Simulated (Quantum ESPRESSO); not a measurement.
## Carriers in Cd2TeS (invented, CuAu-ordered zincblende type)

Wanted: the gap, valleys, effective masses and constant-relaxation-time transport of Cd2TeS (invented, CuAu-ordered zincblende type).

Program: Quantum ESPRESSO 7.5. Level of theory: DFT PBEsol, scalar-relativistic, plane waves, PseudoDojo norm-conserving pseudopotentials. Results are calculated unless marked as measured.

## Step 1: Set-up

The structure is tetragonal, space group P-4m2 (No. 115). Conventional cell: a = 4.385 Å, b = 4.385 Å, c = 6.201 Å, α = 90.00°, β = 90.00°, γ = 90.00°. S has 4 Cd at 2.69 Å nearest. Te has 4 Cd at 2.69 Å nearest. Nearest to Cd lie 2 S at 2.69 Å and 2 Te at 2.69 Å. Farther neighbours and most contacts between anions are not listed.

## Step 2: A first look on a coarse mesh

A cheap first run: it tells metal from semiconductor and sets the mesh and the occupations of what follows.

Input file probe.in:

```
&CONTROL
  calculation = 'scf'
  prefix      = 'x'
  outdir      = './tmp'
  pseudo_dir  = './pseudo'
  tprnfor     = .true.
  tstress     = .true.
  verbosity   = 'high'
/
&SYSTEM
  ibrav       = 0
  nat         = 4
  ntyp        = 3
  ecutwfc     = 102.0
  occupations = 'smearing'
  smearing    = 'gaussian'
  degauss     = 0.01
/
&ELECTRONS
  conv_thr         = 1.0d-07
  mixing_beta      = 0.7
  electron_maxstep = 100
/
ATOMIC_SPECIES
 S      32.0600  S.upf
 Te    127.6000  Te.upf
 Cd    112.4140  Cd.upf
CELL_PARAMETERS angstrom
     4.384590000    0.000000000    0.000000000
     0.000000000    4.384590000    0.000000000
     0.000000000    0.000000000    6.200740000
ATOMIC_POSITIONS crystal
 S      0.000000000   0.000000000   0.000000000
 Te     0.500000000   0.500000000   0.500000000
 Cd     0.000000000   0.500000000   0.250000000
 Cd     0.500000000   0.000000000   0.750000000
K_POINTS automatic
 4 4 4 0 0 0
```

Launch:

```
OMP_NUM_THREADS=1 mpirun -n 4 pw.x -nk 4 -in probe.in > probe.out
```

The program printed:

```text
Program PWSCF v.7.5

     This program is part of the open-source Quantum ESPRESSO suite
     for quantum simulation of materials; please cite
         "P. Giannozzi et al., J. Phys.:Condens. Matter 21 395502 (2009);
         "P. Giannozzi et al., J. Phys.:Condens. Matter 29 465901 (2017);
         "P. Giannozzi et al., J. Chem. Phys. 152 154105 (2020);
     in publications or presentations arising from this work. More details at

     Message from routine setup:
     using ibrav=0 with symmetry is DISCOURAGED, use correct ibrav instead

     G-vector sticks info
     --------------------
     sticks:   dense  smooth     PW     G-vecs:    dense   smooth      PW
     Sum        2233    2233    621               112099   112099   16699

     Using Slab Decomposition

     bravais-lattice index     =            0
     lattice parameter (alat)  =       8.2857  a.u.
     unit-cell volume          =     804.4482 (a.u.)^3
     number of atoms/cell      =            4
     number of atomic types    =            3
     number of electrons       =        62.00
     number of Kohn-Sham states=           37
     kinetic-energy cutoff     =     102.0000  Ry
     charge density cutoff     =     408.0000  Ry
     scf convergence threshold =      1.0E-07
     mixing beta               =       0.7000
     number of iterations used =            8  plain     mixing
     Exchange-correlation= PBESOL
                           (   1   4  10   8   0   0   0)

     celldm(1)=   8.285674  celldm(2)=   0.000000  celldm(3)=   0.000000
     celldm(4)=   0.000000  celldm(5)=   0.000000  celldm(6)=   0.000000

     crystal axes: (cart. coord. in units of alat)
               a(1) = (   1.000000   0.000000   0.000000 )
               a(2) = (   0.000000   1.000000   0.000000 )
               a(3) = (   0.000000   0.000000   1.414212 )

     reciprocal axes: (cart. coord. in units 2 pi/alat)
               b(1) = (  1.000000  0.000000  0.000000 )
               b(2) = (  0.000000  1.000000  0.000000 )
               b(3) = (  0.000000  0.000000  0.707108 )

     PseudoPot. # 1 for S  read from file:
     ./pseudo/S.upf
     Pseudo is Norm-conserving + core correction, Zval =  6.0
     Using radial grid of 1146 points,  6 beta functions with:
                l(1) =   0
                l(2) =   0
                l(3) =   1
                l(4) =   1
                l(5) =   2
                l(6) =   2

     PseudoPot. # 2 for Te read from file:
     ./pseudo/Te.upf
     Pseudo is Norm-conserving + core correction, Zval = 16.0
     Using radial grid of 1294 points,  6 beta functions with:
                l(1) =   0
                l(2) =   0
                l(3) =   1
                l(4) =   1
                l(5) =   2
                l(6) =   2

     PseudoPot. # 3 for Cd read from file:
     ./pseudo/Cd.upf
     Pseudo is Norm-conserving + core correction, Zval = 20.0
     Using radial grid of 1368 points,  6 beta functions with:
                l(1) =   0
                l(2) =   0
                l(3) =   1
                l(4) =   1
                l(5) =   2
                l(6) =   2

     atomic species   valence    mass     pseudopotential
     S                 6.00    32.06000     S ( 1.00)
     Te               16.00   127.60000     Te( 1.00)
     Cd               20.00   112.41400     Cd( 1.00)

      8 Sym. Ops. (no inversion) found

                                    s                        frac. trans.

      isym =  1     identity

 cryst.   s( 1) = (     1          0          0      )
                  (     0          1          0      )
                  (     0          0          1      )

 cart.    s( 1) = (  1.0000000  0.0000000  0.0000000 )
                  (  0.0000000  1.0000000  0.0000000 )
                  (  0.0000000  0.0000000  1.0000000 )

      isym =  2     180 deg rotation - cart. axis [0,0,1]

 cryst.   s( 2) = (    -1          0          0      )
                  (     0         -1          0      )
                  (     0          0          1      )

 cart.    s( 2) = ( -1.0000000  0.0000000  0.0000000 )
                  (  0.0000000 -1.0000000  0.0000000 )
                  (  0.0000000  0.0000000  1.0000000 )

      isym =  3     180 deg rotation - cart. axis [1,1,0]

 cryst.   s( 3) = (     0          1          0      )
                  (     1          0          0      )
                  (     0          0         -1      )

 cart.    s( 3) = (  0.0000000  1.0000000  0.0000000 )
                  (  1.0000000  0.0000000  0.0000000 )
                  (  0.0000000  0.0000000 -1.0000000 )

      isym =  4     180 deg rotation - cart. axis [1,-1,0]

 cryst.   s( 4) = (     0         -1          0      )
                  (    -1          0          0      )
                  (     0          0         -1      )

 cart.    s( 4) = (  0.0000000 -1.0000000  0.0000000 )
                  ( -1.0000000  0.0000000  0.0000000 )
                  (  0.0000000  0.0000000 -1.0000000 )

      isym =  5     inv. 180 deg rotation - cart. axis [0,1,0]

 cryst.   s( 5) = (     1          0          0      )
[...]
cart.    s( 5) = (  1.0000000  0.0000000  0.0000000 )
[...]
isym =  6     inv. 180 deg rotation - cart. axis [1,0,0]

 cryst.   s( 6) = (    -1          0          0      )
[...]
cart.    s( 6) = ( -1.0000000  0.0000000  0.0000000 )
[...]
isym =  7     inv.  90 deg rotation - cart. axis [0,0,-1]

 cryst.   s( 7) = (     0          1          0      )
                  (    -1          0          0      )
                  (     0          0         -1      )

 cart.    s( 7) = (  0.0000000 -1.0000000  0.0000000 )
                  (  1.0000000  0.0000000  0.0000000 )
                  (  0.0000000  0.0000000 -1.0000000 )

      isym =  8     inv.  90 deg rotation - cart. axis [0,0,1]

 cryst.   s( 8) = (     0         -1          0      )
                  (     1          0          0      )
                  (     0          0         -1      )

 cart.    s( 8) = (  0.0000000  1.0000000  0.0000000 )
                  ( -1.0000000  0.0000000  0.0000000 )
                  (  0.0000000  0.0000000 -1.0000000 )

   Cartesian axes

     site n.     atom                  positions (alat units)
         1        S      tau(   1) = (   0.0000000   0.0000000   0.0000000  )
         2        Te     tau(   2) = (   0.5000000   0.5000000   0.7071060  )
         3        Cd     tau(   3) = (   0.0000000   0.5000000   0.3535530  )
[...]
10.2019  12.2439  12.7071  13.0751  13.4469

     occupation numbers
[...]
0.0000   0.0000   0.0000   0.0000   0.0000

          k = 0.0000-0.5000-0.3536 ( 14060 PWs)   bands (ev):

[...]
occupation numbers
[...]
k = 0.2500 0.2500 0.0000 ( 13955 PWs)   bands (ev):

[...]
occupation numbers
[...]
k = 0.2500 0.2500 0.1768 ( 14009 PWs)   bands (ev):

[...]
occupation numbers
[...]
k = 0.2500 0.2500-0.3536 ( 14026 PWs)   bands (ev):

[...]
occupation numbers
[...]
k = 0.2500-0.5000 0.0000 ( 13994 PWs)   bands (ev):

[...]
occupation numbers
[...]
k = 0.2500-0.5000 0.1768 ( 14012 PWs)   bands (ev):

[...]
occupation numbers
[...]
k = 0.2500-0.5000-0.3536 ( 13928 PWs)   bands (ev):

[...]
11.0876  11.6837  12.4504  13.4094  13.5844

     occupation numbers
[...]
0.0000   0.0000   0.0000   0.0000   0.0000

          k =-0.5000-0.5000 0.0000 ( 14092 PWs)   bands (ev):

[...]
10.3438  10.3454  10.3454  15.1581  15.1581

     occupation numbers
[...]
0.0000   0.0000   0.0000   0.0000   0.0000

          k =-0.5000-0.5000 0.1768 ( 13968 PWs)   bands (ev):

[...]
10.8636  10.8636  11.1274  14.2985  14.7831

     occupation numbers
[...]
0.0000   0.0000   0.0000   0.0000   0.0000

          k =-0.5000-0.5000-0.3536 ( 13904 PWs)   bands (ev):

   -94.6834 -94.6834 -55.8020 -55.8020 -55.7779 -55.7779 -55.7489 -55.7489
   -28.9663 -28.9663 -28.9571 -28.9549 -28.9437  -4.3630  -3.8687  -0.8897
    -0.8185  -0.8185  -0.7343  -0.7019  -0.7019  -0.6244  -0.6244  -0.2005
     0.0660   3.0047   3.0047   4.8117   4.8381   4.8381   4.9277  11.2310
    11.5133  11.5133  12.6953  12.8410  13.5745

     occupation numbers
     1.0000   1.0000   1.0000   1.0000   1.0000   1.0000   1.0000   1.0000
     1.0000   1.0000   1.0000   1.0000   1.0000   1.0000   1.0000   1.0000
     1.0000   1.0000   1.0000   1.0000   1.0000   1.0000   1.0000   1.0000
     1.0000   1.0000   1.0000   1.0000   1.0000   1.0000   1.0000   0.0000
     0.0000   0.0000   0.0000   0.0000   0.0000

     the Fermi energy is     7.4450 ev

!    total energy              =    -932.33767436 Ry
     estimated scf accuracy    <       0.00000007 Ry
     smearing contrib. (-TS)   =      -0.00000008 Ry
     internal energy E=F+TS    =    -932.33767428 Ry

     The total energy is F=E-TS. E is the sum of the following terms:
     one-electron contribution =    -630.96590457 Ry
     hartree contribution      =     327.45185463 Ry
     xc contribution           =    -151.26705101 Ry
     ewald contribution        =    -477.55657333 Ry

     convergence has been achieved in   7 iterations

     Forces acting on atoms (cartesian axes, Ry/au):

     atom    1 type  1   force =     0.00000000    0.00000000    0.00000000
     atom    2 type  2   force =     0.00000000    0.00000000    0.00000000
     atom    3 type  3   force =     0.00000000    0.00000000   -0.05350957
     atom    4 type  3   force =     0.00000000    0.00000000    0.05350957
     The non-local contrib.  to forces
     atom    1 type  1   force =     0.00000000    0.00000000    0.00000000
     atom    2 type  2   force =     0.00000000    0.00000000    0.00000000
     atom    3 type  3   force =     0.00000000    0.00000000   -0.12069070
     atom    4 type  3   force =     0.00000000    0.00000000    0.12069070
     The ionic contribution  to forces
     atom    1 type  1   force =     0.00000000   -0.00000000    0.00000000
     atom    2 type  2   force =    -0.00000000   -0.00000000    0.00000000
     atom    3 type  3   force =    -0.00000000   -0.00000000  -13.74252683
     atom    4 type  3   force =     0.00000000   -0.00000000   13.74252683
     The local contribution  to forces
     atom    1 type  1   force =    -0.00000000    0.00000000    0.00000000
     atom    2 type  2   force =     0.00000000    0.00000000    0.00000000
     atom    3 type  3   force =     0.00000000    0.00000000   13.80430612
     atom    4 type  3   force =     0.00000000    0.00000000  -13.80430612
     The core correction contribution to forces
[...]
The Hubbard contrib.    to forces
     atom    1 type  1   force =     0.00000000    0.00000000    0.00000000
     atom    2 type  2   force =     0.00000000    0.00000000    0.00000000
     atom    3 type  3   force =     0.00000000    0.00000000    0.00000000
     atom    4 type  3   force =     0.00000000    0.00000000    0.00000000
     The SCF correction term to forces
     atom    1 type  1   force =    -0.00000000   -0.00000000   -0.00000000
     atom    2 type  2   force =    -0.00000000    0.00000000    0.00000000
     atom    3 type  3   force =    -0.00000000    0.00000000   -0.00046291
     atom    4 type  3   force =     0.00000000   -0.00000000    0.00046291

     Total force =     0.075674     Total SCF correction =     0.000655

     Computing stress (Cartesian axis) and pressure

          total   stress  (Ry/bohr**3)                   (kbar)     P=        1.19
   0.00002310   0.00000000   0.00000000            3.40        0.00        0.00
   0.00000000   0.00002310   0.00000000            0.00        3.40        0.00
   0.00000000   0.00000000  -0.00002189            0.00        0.00       -3.22

     kinetic stress (kbar)  44737.11      0.00      0.00
                                0.00  44737.11      0.00
                                0.00      0.00  44726.83

     local   stress (kbar) -28367.32     -0.00     -0.00
                               -0.00 -28367.32      0.00
                               -0.00      0.00 -24235.13

     nonloc. stress (kbar)  -1767.00     -0.00      0.00
                               -0.00  -1767.00      0.00
                                0.00      0.00  -1772.58

     hartree stress (kbar)  20600.46      0.00     -0.00
                                0.00  20600.46      0.00
                               -0.00      0.00  18678.43

     exc-cor stress (kbar)   5576.98      0.00     -0.00
                                0.00   5576.98      0.00
                               -0.00      0.00   5576.77

     corecor stress (kbar) -12401.06      0.00     -0.00
                                0.00 -12401.06      0.00
                               -0.00      0.00 -12400.89

     ewald   stress (kbar) -28375.76     -0.00      0.00
                               -0.00 -28375.76      0.00
                                0.00      0.00 -30576.66

     hubbard stress (kbar)      0.00      0.00      0.00
                                0.00      0.00      0.00
                                0.00      0.00      0.00

     DFT-D   stress (kbar)      0.00      0.00      0.00
[...]
XDM     stress (kbar)      0.00      0.00      0.00
[...]
dft-nl  stress (kbar)      0.00      0.00      0.00
                                0.00      0.00      0.00
                                0.00      0.00      0.00

     TS-vdW  stress (kbar)      0.00      0.00      0.00
                                0.00      0.00      0.00
                                0.00      0.00      0.00

     MDB     stress (kbar)      0.00      0.00      0.00
                                0.00      0.00      0.00
                                0.00      0.00      0.00

     3D-RISM stress (kbar)      0.00      0.00      0.00
                                0.00      0.00      0.00
                                0.00      0.00      0.00

     Writing all to output data dir ./tmp/x.save/ :
     XML data file, charge density, pseudopotentials, collected wavefunctions

   JOB DONE.
```

Elapsed: 32 s, on 4 MPI ranks of Arm Neoverse V2, shared host; peak memory 0.2 GiB.

A gap read on the k-mesh alone can miss the band edges.

This step gave:

| Property | Result |
| --- | --- |
| free energy | -12685.1003 eV |
| energy per atom | -3171.2751 eV |
| volume per atom | 29.80 Å³ |
| pressure | 0.1193 GPa |
| gap on the ground-state mesh | 0.7718 eV |

Force by atom:

| atom | x (eV/Å) | y (eV/Å) | z (eV/Å) | size |
| --- | --- | --- | --- | --- |
| S1 | 0.00 | 0.00 | 0.00 | 0.00 |
| Te2 | 0.00 | 0.00 | 0.00 | 0.00 |
| Cd3 | 0.00 | 0.00 | -1.38 | 1.38 |
| Cd4 | 0.00 | 0.00 | 1.38 | 1.38 |

The cell starts near rest (0.1 GPa), and the mesh shows a gap of 0.77 eV.

(Continued in part 2 of 7.)

[Launcher and loader lines and one remark on files are left out of these logs.]

[Logs are printed without paths, hosts, clocks, repeated set-up lines and the standing remarks that a program may print on its own settings, such as how far it seeks lower states.]

[Hosts, paths, dates, database ids (printed as entryN), source tags and the programs' standing remarks are cut or masked in the printed files.]
